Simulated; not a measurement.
# Thickness series of a NbN/GaN/TaC junction

Wanted: T(E), the conductance and its decay constant for NbN/GaN/TaC. The lower electrode is NbN rock salt(111), the upper one TaC rock salt(111); the barrier is GaN wurtzite(0001) (whole bilayers). In the first transport cell, after relaxation, the nearest pair of electrode and barrier is Nb–N at 2.51 Å, at a slant, at the lower face and C–Ga at 2.51 Å, at a slant, at the upper one. All share a net of side 3.125 Å, which strains the lower electrode by +0.0 %, the upper one by -1.4 % and the barrier by -2.9 %, against typed lattice constants near PBE's. The first steps treat the bulk electrodes alone.

Method: PBE DFT, plane waves, PAW files, in the first sound run; inputs show where later runs differ.

## Step 1: The structure

The structure is cubic, space group Fm-3m (No. 225). Conventional cell: a = 4.420 Å, b = 4.420 Å, c = 4.420 Å, α = 90.00°, β = 90.00°, γ = 90.00°. Nb has 6 N at 2.21 Å nearest. N has 6 Nb at 2.21 Å nearest. Farther neighbours and most contacts between anions are not listed.

As a file:

```cif
data_structure
_symmetry_space_group_name_H-M 'P 1'
_symmetry_Int_Tables_number 1
_cell_length_a 3.1250
_cell_length_b 3.1250
_cell_length_c 7.6564
_cell_angle_alpha 90.000
_cell_angle_beta 90.000
_cell_angle_gamma 120.000
_cell_volume 64.75
loop_
_atom_site_label
_atom_site_type_symbol
_atom_site_fract_x
_atom_site_fract_y
_atom_site_fract_z
_atom_site_occupancy
Nb1 Nb 0.00000 0.00000 0.00000 1
N2 N 0.33333 0.66667 0.16667 1
Nb3 Nb 0.66667 0.33333 0.33333 1
N4 N 0.00000 0.00000 0.50000 1
Nb5 Nb 0.33333 0.66667 0.66667 1
N6 N 0.66667 0.33333 0.83333 1
```

## Step 2: Layer spacing of the electrode, electrode NbN rock salt(111)

The electrode is held to the junction's net and relaxed along the normal; its spacing is used for the ideal lead layers.

input.yaml

```yaml
crystal:
  lattice:
    - [3.125, 0.0, 0.0]
    - [-1.5625, 2.7063293868, 0.0]
    - [0.0, 0.0, 7.6563709557]
  atoms:
    - { symbol: Nb, position: [0.0, 0.0, 0.0] }
    - { symbol: "N", position: [0.3333333333, 0.6666666667, 0.1666666667] }
    - { symbol: Nb, position: [0.6666666667, 0.3333333333, 0.3333333333] }
    - { symbol: "N", position: [0.0, 0.0, 0.5] }
    - { symbol: Nb, position: [0.3333333333, 0.6666666667, 0.6666666667] }
    - { symbol: "N", position: [0.6666666667, 0.3333333333, 0.8333333333] }
kpoints:
  mp_grid: { grid: [12, 12, 4] }
scf:
  occupations: { method: fermi_dirac, width: 0.1 }
  max_iter: 150
hamiltonian:
  xc: pbe
relax:
  f_tol: 0.01
  max_steps: 40
  cell: { fix: [a, b, angles] }
```

Command:

```bash
> dft run input.yaml --threads 4 --pin off --max-ram 12288MiB --backend cpu --events-out ev --progress --plain --runs-dir out
```

Numbers of over 12 decimals in the logs are rounded to 6 here.

Output:

```text
Engine: dft, aarch64-unknown-linux-gnu
Pseudopotentials: kind: paw
Pseudopotential: Nb, paw, valence charge 13, recommended cutoff 420 eV (normal), Nb.paw
Pseudopotential: N, paw, valence charge 5, recommended cutoff 420 eV (normal), N.paw
Functional definition: PBE
  parameter kappa = 0.804
  parameter beta = 0.066725
  exchange = pbe_x(kappa = kappa, mu = beta*pi^2/3)
  correlation = pbe_c(beta = beta)
Crystal: 6 atoms, lattice volume = 64.752 Å³
Basis set: ecut = 420 eV, 1249 PW (Γ), exchange–correlation on 48×48×108 points (8 copies of the dense FFT grid, shifted against one another)
Bands: 33, of which v1, the nominal top of the filled ones, is band 27 counted from 1 (26 counted from 0)
Symmetry: 36 space group operations
Space group: R-3m (ITA 166), of the structure as read, at distance tolerance 4.0e-5 Å
k-points: 69 of 576
Non-local potential: Nb, projectors of the file, l = 0: 3, l = 1: 2, l = 2: 2, l = 3: 1
Non-local potential: N, projectors of the file, l = 0: 2, l = 1: 2, l = 2: 1
PAW form: soft (Blöchl's): semilocal exchange-correlation on the pseudo side does not see the compensation charge
PAW one-centre angular grid: Nb, 590 points (default); XC on 64 Gauss nodes
PAW one-centre angular grid: N, 110 points (default); XC on 64 Gauss nodes
Initial density: superposition of atomic densities (neutral atoms: chi_scale 0, normalization atom), corrected by the library's trained network
Initial wavefunctions: pseudopotential atomic-orbital guess
Functional: x = pbe(κ = 0.804, μ = 0.219515), c = pbe(β = 0.066725)
SCF iter   1: F=—  HF=-14814.680148 eV  |F-HF|=—  |Δ(HF+E_count)|=         —  Δρ=1.96e-3  dr2=9.58e-4  ethr=1.77e-3  ⟨swp⟩=5.3  Hψ=19950  notcnv=0  defer=14
automatic band count: the SCF goes on with 39 bands, as 33 were too few: the levels above may hold too much charge
preconditioner: auto → Kerker (q_TF=auto, 2.647 Å⁻¹)  [metal: Δε(μ)=0.005 eV  Ē_g=10.001 eV  σ=0.100 eV  W_gap=0.01  n_scr=24 (ndim 8)  ℏωp=25.3 eV  f_vac=0.000  D(μ)=2.91/eV (n_scr^D=36)]
SCF iter   2: F=—  HF=-14814.679701 eV  |F-HF|=—  |Δ(HF+E_count)|=   4.47e-4  Δρ=1.24e-3  dr2=5.04e-4  ethr=1.77e-6  ⟨swp⟩=2.0  Hψ=4774  notcnv=0  defer=12
SCF iter   3: F=—  HF=-14814.679955 eV  |F-HF|=—  |Δ(HF+E_count)|=   2.54e-4  Δρ=2.63e-4  dr2=4.00e-5  ethr=9.33e-7  ⟨swp⟩=2.0  Hψ=3482  notcnv=0  defer=12
SCF iter   4: F=—  HF=-14814.679985 eV  |F-HF|=—  |Δ(HF+E_count)|=   2.98e-5  Δρ=1.13e-4  dr2=7.77e-6  ethr=7.40e-8  ⟨swp⟩=2.0  Hψ=2968  notcnv=0  defer=12
iter 5 did not close the SCF: its close was put off for the readings that it lacked (scf_convergence_deferred on its scf_iter line)
SCF iter   5: F=-14814.679985 eV  HF=-14814.679985 eV  |F-HF|=6.32e-9  |Δ(HF+E_count)|=   3.03e-7  Δρ=1.47e-5  dr2=9.90e-8  ethr=1.44e-8  ⟨swp⟩=2.0  Hψ=3352  notcnv=0  defer=12
SCF iter   6: F=-14814.679985 eV  HF=-14814.679985 eV  |F-HF|=5.91e-10  |Δ(HF+E_count)|=   2.93e-8  Δρ=2.23e-6  dr2=1.67e-9  ethr=1.83e-10  ⟨swp⟩=2.1  Hψ=8302  notcnv=0
SCF 1 converged in 6 iterations: F = -14814.679985 eV  dr2 = 1.67e-9
  greatest PAW one-centre occupation: 0.998 electrons in one spin orbital (limit 2), on the Nb atom at site 4 (counted from 0), in its partial waves of l = 0
relax step   1: F+E_penalty+E_count = -14814.67998491 eV  Δ(F+E_penalty+E_count) = +0.000e0 eV  max|allowed force component| = 5.640e-27 eV/Å  Δτ_max = 0.0000 Å  P = +0.476 GPa  Ω = 64.752 Å³  fix = [a, b, alpha, beta, gamma]  reactions: a +0.660, b +0.660 GPa  (6 SCF iters, dr2 threshold 1.00e-7 eV, accepted)
Crystal: 6 atoms, lattice volume = 64.775 Å³
Bands: 39, of which v1, the nominal top of the filled ones, is band 27 counted from 1 (26 counted from 0)
Initial density: handed on by an earlier stage of this run
Initial wavefunctions: those handed on with the density
iter 1 solved again at ethr=1.01e-8 eV; its pass at ethr=3.10e-3 eV (dr2=5.43e-6 eV) is discarded
SCF iter   1: F=—  HF=-14814.679893 eV  |F-HF|=—  |Δ(HF+E_count)|=         —  Δρ=8.61e-5  dr2=5.11e-6  ethr=1.01e-8  ⟨swp⟩=2.2  Hψ=10782  notcnv=0
preconditioner: auto → Kerker (q_TF=auto, 2.647 Å⁻¹)  [metal: Δε(μ)=0.007 eV  Ē_g=9.992 eV  σ=0.100 eV  W_gap=0.02  n_scr=24 (ndim 8)  ℏωp=25.3 eV  f_vac=0.000  D(μ)=2.93/eV (n_scr^D=36)]
SCF iter   2: F=—  HF=-14814.679929 eV  |F-HF|=—  |Δ(HF+E_count)|=   3.62e-5  Δρ=3.98e-5  dr2=1.19e-6  ethr=9.46e-9  ⟨swp⟩=1.4  Hψ=2724  notcnv=0
SCF iter   3: F=—  HF=-14814.679929 eV  |F-HF|=—  |Δ(HF+E_count)|=   3.08e-7  Δρ=8.28e-6  dr2=5.33e-8  ethr=2.21e-9  ⟨swp⟩=2.0  Hψ=2906  notcnv=0
iter 4 did not close the SCF: its close was put off for the readings that it lacked (scf_convergence_deferred on its scf_iter line)
SCF iter   4: F=-14814.679929 eV  HF=-14814.679929 eV  |F-HF|=9.04e-10  |Δ(HF+E_count)|=   1.52e-8  Δρ=1.79e-6  dr2=1.46e-9  ethr=9.86e-11  ⟨swp⟩=2.1  Hψ=3038  notcnv=0
iter 5 did not close the SCF: its close was put off for the readings that it lacked (scf_convergence_deferred on its scf_iter line)
SCF iter   5: F=-14814.679929 eV  HF=-14814.679929 eV  |F-HF|=1.09e-11  |Δ(HF+E_count)|=  2.49e-10  Δρ=2.66e-7  dr2=3.55e-11  ethr=2.70e-12  ⟨swp⟩=2.0  Hψ=3632  notcnv=0
SCF iter   6: F=-14814.679929 eV  HF=-14814.679929 eV  |F-HF|=3.64e-12  |Δ(HF+E_count)|=  7.28e-12  Δρ=4.26e-8  dr2=9.51e-13  ethr=1.00e-12  ⟨swp⟩=1.0  Hψ=5658  notcnv=0
SCF 2 converged in 6 iterations: F = -14814.679929 eV  dr2 = 9.51e-13
relax step   2: F+E_penalty+E_count = -14814.67992884 eV  Δ(F+E_penalty+E_count) = +5.607e-5 eV  max|allowed force component| = 3.323e-27 eV/Å  Δτ_max = 0.0000 Å  P = +0.366 GPa  Ω = 64.775 Å³  energy of the carried Pulay correction = -6.066e-5 eV  fix = [a, b, alpha, beta, gamma]  reactions: a +0.571, b +0.571 GPa  (6 SCF iters, dr2 threshold 2.95e-8 eV, accepted)
Initial wavefunctions: pseudopotential atomic-orbital guess (no wavefunctions were taken with the density)
iter 1 solved again at ethr=1.07e-7 eV; its pass at ethr=3.10e-3 eV (dr2=5.79e-5 eV) is discarded
SCF iter   1: F=—  HF=-14814.679975 eV  |F-HF|=—  |Δ(HF+E_count)|=         —  Δρ=3.43e-6  dr2=9.68e-10  ethr=1.07e-7  ⟨swp⟩=2.8  Hψ=16511  notcnv=0
eigensolver tolerance schedule: the retry pair's looser diagonalisation over-reported the residual by 59768.68 of it (diagonalisation noise at an unbounded share of the residual, at the tolerance the schedule requests for it); recorded, not acted on — ethr = c·dr2/N_el stays at c = 1.0e-1
SCF iter   2: F=—  HF=-14814.680011 eV  |F-HF|=—  |Δ(HF+E_count)|=   3.62e-5  Δρ=1.71e-6  dr2=3.43e-10  ethr=1.79e-12  ⟨swp⟩=3.4  Hψ=6357  notcnv=0
iter 3 did not close the SCF: its close was put off for the readings that it lacked (scf_convergence_deferred on its scf_iter line)
SCF iter   3: F=-14814.680011 eV  HF=-14814.680011 eV  |F-HF|=8.00e-11  |Δ(HF+E_count)|=  5.68e-10  Δρ=5.46e-7  dr2=2.26e-11  ethr=1.00e-12  ⟨swp⟩=2.0  Hψ=3498  notcnv=0
iter 4 did not close the SCF: its close was put off for the readings that it lacked (scf_convergence_deferred on its scf_iter line)
SCF iter   4: F=-14814.680011 eV  HF=-14814.680011 eV  |F-HF|=1.82e-12  |Δ(HF+E_count)|=  8.00e-11  Δρ=1.06e-7  dr2=3.49e-12  ethr=1.00e-12  ⟨swp⟩=1.0  Hψ=2691  notcnv=0
iter 5 did not close the SCF: its close was put off for the readings that it lacked (scf_convergence_deferred on its scf_iter line)
SCF iter   5: F=-14814.680011 eV  HF=-14814.680011 eV  |F-HF|=0.00e0  |Δ(HF+E_count)|=    0.00e0  Δρ=2.80e-8  dr2=1.42e-13  ethr=1.00e-12  ⟨swp⟩=1.0  Hψ=2691  notcnv=0
iter 6 did not close the SCF: its close was put off for the readings that it lacked (scf_convergence_deferred on its scf_iter line)
SCF iter   6: F=-14814.680011 eV  HF=-14814.680011 eV  |F-HF|=1.82e-12  |Δ(HF+E_count)|=  1.82e-12  Δρ=1.58e-8  dr2=1.18e-13  ethr=1.00e-12  ⟨swp⟩=1.0  Hψ=2691  notcnv=0
SCF iter   7: F=-14814.680011 eV  HF=-14814.680011 eV  |F-HF|=3.64e-12  |Δ(HF+E_count)|=  1.82e-12  Δρ=6.43e-9  dr2=1.17e-14  ethr=1.00e-12  ⟨swp⟩=1.7  Hψ=5751  notcnv=0
SCF 3 converged in 7 iterations: F = -14814.680011 eV  dr2 = 1.17e-14
relax step   3: F+E_penalty+E_count = -14814.68001149 eV  Δ(F+E_penalty+E_count) = -8.265e-5 eV  max|allowed force component| = 1.458e-28 eV/Å  Δτ_max = 0.0000 Å  P = +0.367 GPa  Ω = 64.775 Å³  fix = [a, b, alpha, beta, gamma]  reactions: a +0.572, b +0.572 GPa  stress off target by 4.18e-2 GPa on what of the cell is left free  SCF on the basis re-selected at this cell (its energy is not comparable with the rows above)  (7 SCF iters)
basis re-selected at this cell: Δ(F+E_penalty+E_count) = -8.265e-5 eV, ΔP = +0.001 GPa vs the last step (what re-selecting the basis moved, of the pressure what is left beyond the Pulay correction that the steps carried, after the strain that the cell walked since its last selection, with what the two solves' SCF thresholds leave and, on support functions, any second-order correction that the steps lacked; it is no m [...]
SCF converged after 7 iterations
Free energy (F): -14814.680011 eV
Harris-Foulkes:  -14814.680011 eV  (|F-HF|=3.64e-12)
Internal energy: -14814.583386 eV  (E = F + TS)
E sigma→0 (E₀):  -14814.631699 eV
Entropy (-TS):   -0.096625 eV (-16.104 meV/atom)
Fermi energy:    20.171535 eV
--- Per-component energies (eV) ---
  E_band       = -49.767562
  E_kinetic    = 1582.710244
  E_local      = -2205.040013  (includes V_loc(G=0)·N_el)
  E_nonlocal   = 491.198571
  E_hartree    = 665.967950
  E_xc         = -710.862972
  E_vxc        = -873.724768  (∫ρ·V_xc dr)
  E_paw        = -9599.989556  (= ΣΔE_a)
  E_vpaw       = -376.847755  (= ΣTr[D̂ρ^β])
  E_aug_tail   = 0.000261  (compensation charges beyond the density's cutoff)
  E_ewald      = -5038.567871
  E_smearing   = -0.096625  (= −TS)
  E_closure    = -0.000000  (closes the sum)
  Σ components = -14814.680011   (vs F -14814.680011, Δ=0.00e0)
--- Forces (eV/Å), atoms counted from 1 ---
  atom   1  Nb     0.00000000    -0.00000000     0.00000000
  atom   2  N      0.00000000    -0.00000000     0.00000000
  atom   3  Nb     0.00000000    -0.00000000    -0.00000000
  atom   4  N      0.00000000    -0.00000000     0.00000000
  atom   5  Nb     0.00000000    -0.00000000     0.00000000
  atom   6  N     -0.00000000    -0.00000000     0.00000000
  max |Σ_I F_I| component: 4.02e-28 eV/Å
--- Stress (GPa, compression-positive) ---
        0.571661       0.000000       0.000000
        0.000000       0.571661      -0.000000
        0.000000      -0.000000      -0.041823
  P = ⅓ Tr σ = 0.3672 GPa (3.672 kbar)
--- Relaxed structure (2 steps of the walk, 2 accepted, 1 SCFs on fresh bases) ---
  F+E_penalty+E_count = -14814.68001149 eV   max|allowed force component| = 1.458e-28 eV/Å   (the final SCF, on the basis selected at the relaxed cell)
  cell:  # Å, volume = 64.7750 Å³
    - [3.125000, 0, 0]
    - [-1.562500, 2.706329, 0]
    - [0, 0, 7.659084]
  atoms:
    - { symbol: Nb, position: [0, 0, 0] }
    - { symbol: N, position: [0.333333, 0.666667, 0.166667] }
    - { symbol: Nb, position: [0.666667, 0.333333, 0.333333] }
    - { symbol: N, position: [0, 0, 0.500000] }
    - { symbol: Nb, position: [0.333333, 0.666667, 0.666667] }
    - { symbol: N, position: [0.666667, 0.333333, 0.833333] }
```

Elapsed: 7.3 s, on 4 threads of Arm Neoverse V1, shared host; peak memory 0.46 GiB; 25 s of CPU time.

Little changed from the start: no atom moved by 0.005 Å and no cell edge by 0.1 %.

Numbers from this step:

```
free energy  : -14814.6800 eV
Fermi energy : 20.17 eV
pressure     : 0.3672 GPa
```

## Step 3: The strained electrode, electrode TaC rock salt(111)

System of this step: TaC. Symmetry: R-3m, No. 166, trigonal system. Conventional cell: a = 3.125 Å, b = 3.125 Å, c = 7.833 Å, α = 90.00°, β = 90.00°, γ = 120.00°. Nearest to Ta lie 6 C at 2.23 Å. C has 6 Ta at 2.23 Å nearest. Farther neighbours are not listed.

The electrode is held to the junction's net and relaxed along the normal; its spacing is used for the ideal lead layers.

input.yaml, the sections that differ from step 2:

```yaml
crystal:
  lattice:
    - [3.125, 0.0, 0.0]
    - [-1.5625, 2.7063293868, 0.0]
    - [0.0, 0.0, 7.8330401381]
  atoms:
    - { symbol: Ta, position: [0.0, 0.0, 0.0] }
    - { symbol: C, position: [0.3333333333, 0.6666666667, 0.1666666667] }
    - { symbol: Ta, position: [0.6666666667, 0.3333333333, 0.3333333333] }
    - { symbol: C, position: [0.0, 0.0, 0.5] }
    - { symbol: Ta, position: [0.3333333333, 0.6666666667, 0.6666666667] }
    - { symbol: C, position: [0.6666666667, 0.3333333333, 0.8333333333] }
# kpoints, scf, hamiltonian, relax: as in step 2
```

Output:

```text
[...]
Crystal: 6 atoms, lattice volume = 66.246 Å³
Basis set: ecut = 420 eV, 1275 PW (Γ), exchange–correlation on 48×48×108 points (8 copies of the dense FFT grid, shifted against one another)
Bands: 32, of which v1, the nominal top of the filled ones, is band 26 counted from 1 (25 counted from 0)
Symmetry: 36 space group operations
[...]
k-points: 69 of 576
[...]
SCF iter   1: F=—  HF=-30553.149976 eV  |F-HF|=—  |Δ(HF+E_count)|=         —  Δρ=1.93e-3  dr2=1.71e-3  ethr=1.77e-3  ⟨swp⟩=5.3  Hψ=9008  notcnv=0
[...]
SCF iter   6: F=-30553.150022 eV  HF=-30553.150022 eV  |F-HF|=1.62e-9  |Δ(HF+E_count)|=   3.00e-9  Δρ=2.99e-6  dr2=3.82e-9  ethr=1.96e-10  ⟨swp⟩=4.0  Hψ=6772  notcnv=0
SCF 1 converged in 6 iterations: F = -30553.150022 eV  dr2 = 3.82e-9
[...]
relax step   1: F+E_penalty+E_count = -30553.15002167 eV  Δ(F+E_penalty+E_count) = +0.000e0 eV  max|allowed force component| = 4.564e-27 eV/Å  Δτ_max = 0.0000 Å  P = +5.056 GPa  Ω = 66.246 Å³  fix = [a, b, alpha, beta, gamma]  reactions: a +7.982, b +7.982 GPa  (6 SCF iters, dr2 threshold 1.00e-7 eV, accepted)
Crystal: 6 atoms, lattice volume = 66.067 Å³
[...]
SCF iter   4: F=-30553.150355 eV  HF=-30553.150355 eV  |F-HF|=1.78e-9  |Δ(HF+E_count)|=   5.27e-7  Δρ=8.40e-6  dr2=3.45e-8  ethr=1.18e-9  ⟨swp⟩=4.5  Hψ=7451  notcnv=0
SCF 2 converged in 4 iterations: F = -30553.150355 eV  dr2 = 3.45e-8
relax step   2: F+E_penalty+E_count = -30553.15035527 eV  Δ(F+E_penalty+E_count) = -3.336e-4 eV  max|allowed force component| = 2.442e-26 eV/Å  Δτ_max = 0.0000 Å  P = +5.995 GPa  Ω = 66.067 Å³  energy of the carried Pulay correction = +3.410e-4 eV  fix = [a, b, alpha, beta, gamma]  (4 SCF iters, dr2 threshold 6.00e-7 eV, rejected (line search))
Crystal: 6 atoms, lattice volume = 66.157 Å³
[...]
SCF iter   6: F=-30553.150412 eV  HF=-30553.150412 eV  |F-HF|=1.46e-11  |Δ(HF+E_count)|=  7.28e-12  Δρ=1.48e-7  dr2=1.14e-11  ethr=1.00e-12  ⟨swp⟩=4.8  Hψ=7281  notcnv=0
SCF 3 converged in 6 iterations: F = -30553.150412 eV  dr2 = 1.14e-11
relax step   3: F+E_penalty+E_count = -30553.15041153 eV  Δ(F+E_penalty+E_count) = -3.899e-4 eV  max|allowed force component| = 5.901e-28 eV/Å  Δτ_max = 0.0000 Å  P = +5.519 GPa  Ω = 66.157 Å³  energy of the carried Pulay correction = +1.687e-4 eV  fix = [a, b, alpha, beta, gamma]  reactions: a +8.280, b +8.280 GPa  (6 SCF iters, accepted)
[...]
SCF iter   3: F=-30553.150230 eV  HF=-30553.150230 eV  |F-HF|=3.27e-11  |Δ(HF+E_count)|=   4.35e-9  Δρ=4.83e-7  dr2=2.40e-11  ethr=1.00e-12  ⟨swp⟩=3.0  Hψ=8957  notcnv=0
SCF 4 converged in 3 iterations: F = -30553.150230 eV  dr2 = 2.40e-11
relax step   4: F+E_penalty+E_count = -30553.15022960 eV  Δ(F+E_penalty+E_count) = +1.819e-4 eV  max|allowed force component| = 9.392e-28 eV/Å  Δτ_max = 0.0000 Å  P = +5.516 GPa  Ω = 66.157 Å³  fix = [a, b, alpha, beta, gamma]  reactions: a +8.278, b +8.278 GPa  stress off target by 8.73e-3 GPa on what of the cell is left free  SCF on the basis re-selected at this cell (its energy is not comparable with the rows above)  (3 SCF iters)
basis re-selected at this cell: Δ(F+E_penalty+E_count) = +1.819e-4 eV, ΔP = -0.003 GPa vs the last step (what re-selecting the basis moved, of the pressure what is left beyond the Pulay correction that the steps carried, after the strain that the cell walked since its last selection, with what the two solves' SCF thresholds leave and, on support functions, any second-order correction that the steps lacked; it is no m [...]
SCF converged after 3 iterations
Free energy (F): -30553.150230 eV
[...]
Internal energy: -30553.091426 eV  (E = F + TS)
E sigma→0 (E₀):  -30553.120828 eV
Entropy (-TS):   -0.058803 eV (-9.801 meV/atom)
Fermi energy:    20.072899 eV
[...]
--- Stress (GPa, compression-positive) ---
        8.278476       0.000000       0.000000
       -0.000000       8.278476      -0.000000
        0.000000      -0.000000      -0.008732
  P = ⅓ Tr σ = 5.5161 GPa (55.161 kbar)
--- Relaxed structure (3 steps of the walk, 2 accepted, 1 SCFs on fresh bases) ---
[...]
cell:  # Å, volume = 66.1574 Å³
    - [3.125000, 0, 0]
    - [-1.562500, 2.706329, 0]
    - [0, 0, 7.822535]
  atoms:
    - { symbol: Ta, position: [0, 0, 0] }
    - { symbol: C, position: [0.333333, 0.666667, 0.166667] }
    - { symbol: Ta, position: [0.666667, 0.333333, 0.333333] }
    - { symbol: C, position: [0, 0, 0.5] }
    - { symbol: Ta, position: [0.333333, 0.666667, 0.666667] }
    - { symbol: C, position: [0.666667, 0.333333, 0.833333] }
```

The job ended after 6.8 s (4 threads; peak memory 0.44 GiB).

The steps of the relaxation:

```tsv
step	energy less that of the first step (eV)	largest force component (eV/Å)	pressure (GPa)	volume (Å³)
1	0.0000	0.0000	5.06	66.25
2	-0.0003	0.0000	5.99	66.07
3	-0.0004	0.0000	5.52	66.16
4*	-0.0002	0.0000	5.52	66.16
```

Relaxation steps marked * repeat the geometry before them on a plane-wave basis chosen anew for their cell, so energy and pressure can jump there. Relaxation step 2 was tried and not accepted.

Forces are held to the 36 operations that the run works with; a distortion that breaks them can't arise in this run.

```tsv
conventional cell, symmetrised	before	after	change
a (Å)	3.125	3.125	-0.0 %
b (Å)	3.125	3.125	-0.0 %
c (Å)	7.833	7.823	-0.1 %
volume (Å³/atom)	11.04	11.03	-0.1 %
```

Final coordinates:

```xyz
6
Lattice="3.1250 0.0000 0.0000 -1.5625 2.7063 0.0000 0.0000 0.0000 7.8225" Properties=species:S:1:pos:R:3 pbc="T T T"
Ta    0.0000    0.0000    0.0000
C     0.0000    1.8042    1.3038
Ta    1.5625    0.9021    2.6075
C     0.0000    0.0000    3.9113
Ta    0.0000    1.8042    5.2150
C     1.5625    0.9021    6.5188
```

This step gave:

* free energy: -30553.1502 eV
* Fermi energy: 20.07 eV
* pressure: 5.516 GPa

[end of part 1 of 6]

[Logs are printed without paths, hosts, clocks, repeated set-up lines and the standing remarks that a program may print on its own settings, such as how far it seeks lower states.]

[Hosts, paths, dates, database ids (printed as entryN), source tags and the programs' standing remarks are cut or masked in the printed files.]
